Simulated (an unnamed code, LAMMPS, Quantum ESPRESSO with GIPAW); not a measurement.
# From local structure to NMR parameters in Si10S20

The model is a thiosilicate glass of 30 atoms, Si10S20, relaxed by DFT.

```
Si S
1.0
     8.93506   -0.03342   -0.23256
    -0.03342    8.82016   -0.03912
    -0.23256   -0.03912    8.50089
Si S
10 20
Direct
  0.25307 0.32873 0.24786
  0.01511 0.30005 0.94871
  0.90693 0.70951 0.97091
  0.97688 0.98302 0.68029
  0.59796 0.49277 0.48168
  0.23367 0.68013 0.18072
  0.66785 0.91913 0.43117
  0.31905 0.98439 0.50996
  0.70781 0.22798 0.19521
  0.55328 0.52299 0.93913
  0.20238 0.90314 0.71092
  0.81101 0.87687 0.81831
  0.54144 0.01629 0.61591
  0.73895 0.68421 0.45531
  0.36710 0.78467 0.37324
  0.75674 0.32108 0.42988
  0.45769 0.46553 0.26657
  0.62014 0.29011 0.96136
  0.47282 0.49090 0.68727
  0.33718 0.63770 0.95995
  0.90820 0.97209 0.43545
  0.58372 0.01933 0.20864
  0.24759 0.24470 0.00945
  0.97692 0.52218 0.83922
  0.21651 0.19863 0.45323
  0.95992 0.22039 0.71534
  0.70689 0.65847 0.08861
  0.07205 0.84448 0.10336
  0.93655 0.18134 0.14699
  0.09212 0.50667 0.27013
```

Atoms are numbered through the whole cell, in this order.

| atom | surroundings | further | mean bond (Å) | bridge angle (°) |
| --- | --- | --- | --- | --- |
| Si1 | Q4 | next 4 Si | 2.155 | 110 |
| Si2 | Q4 | next 4 Si | 2.161 | 112 |
| Si3 | Q4 | next 4 Si | 2.132 | 112 |
| Si4 | Q4 | next 4 Si | 2.139 | 110 |
| Si5 | Q4 | next 4 Si | 2.140 | 122 |
| Si6 | Q4 | next 4 Si | 2.155 | 113 |
| Si7 | Q4 | next 4 Si | 2.182 | 109 |
| Si8 | Q4 | next 4 Si | 2.160 | 115 |
| Si9 | Q4 | next 4 Si | 2.161 | 111 |
| Si10 | Q4 | next 4 Si | 2.189 | 120 |

**Question.** What NMR parameters does DFT with PBE give for these sites (GIPAW shieldings, PAW field gradients)?

σ_iso holds no macroscopic shape term. These nuclei have spin ½ and no quadrupolar coupling.

| atom | σ_iso (ppm) | span (ppm) |
| --- | --- | --- |
| Si1 | 323.2 | 115.9 |
| Si2 | 305.0 | 98.2 |
| Si3 | 324.8 | 90.3 |
| Si4 | 316.1 | 44.6 |
| Si5 | 331.8 | 142.2 |
| Si6 | 355.3 | 134.6 |
| Si7 | 325.9 | 135.7 |
| Si8 | 311.1 | 55.3 |
| Si9 | 324.2 | 106.1 |
| Si10 | 308.3 | 182.6 |

A cell this small, quenched at 100 K/ps, samples local units but gives no reliable shares of them. The network was inherited from an oxide model and only relaxed after the swap, so homopolar bonds and edge-sharing tetrahedra are likely too rare. The k mesh (2×2×2, shifted) is coarse and was not converged for this cell. The reference line of 29Si has a scatter of 1.4 ppm.

Source: calculation with the unnamed code and Quantum ESPRESSO with GIPAW.

Measured cost of this study's runs, whether or not they are used above (PBE, SiS2, 30 atoms, k-mesh 2×2×2), on shared hosts:

| program | run | cutoff | hardware | wall time |
| --- | --- | --- | --- | --- |
| unnamed code | SCF and fields at the nuclei | 420 eV | 4 threads of Arm Neoverse V1 | 16 s |

Each time is that of one step. Some steps read the files of earlier runs, which need not all be listed here.

[Logs are printed without paths, hosts, clocks, repeated set-up lines and the standing remarks that a program may print on its own settings, such as how far it seeks lower states.]

[Hosts, paths, dates, database ids (printed as entryN), source tags and the programs' standing remarks are cut or masked in the printed files.]

[Where a shifted k mesh is named, it is that of the shielding runs; field gradients and relaxations by the unnamed code can have run on the unshifted mesh.]

[This study's Quantum ESPRESSO runs used a patched development version (8.0dev).]
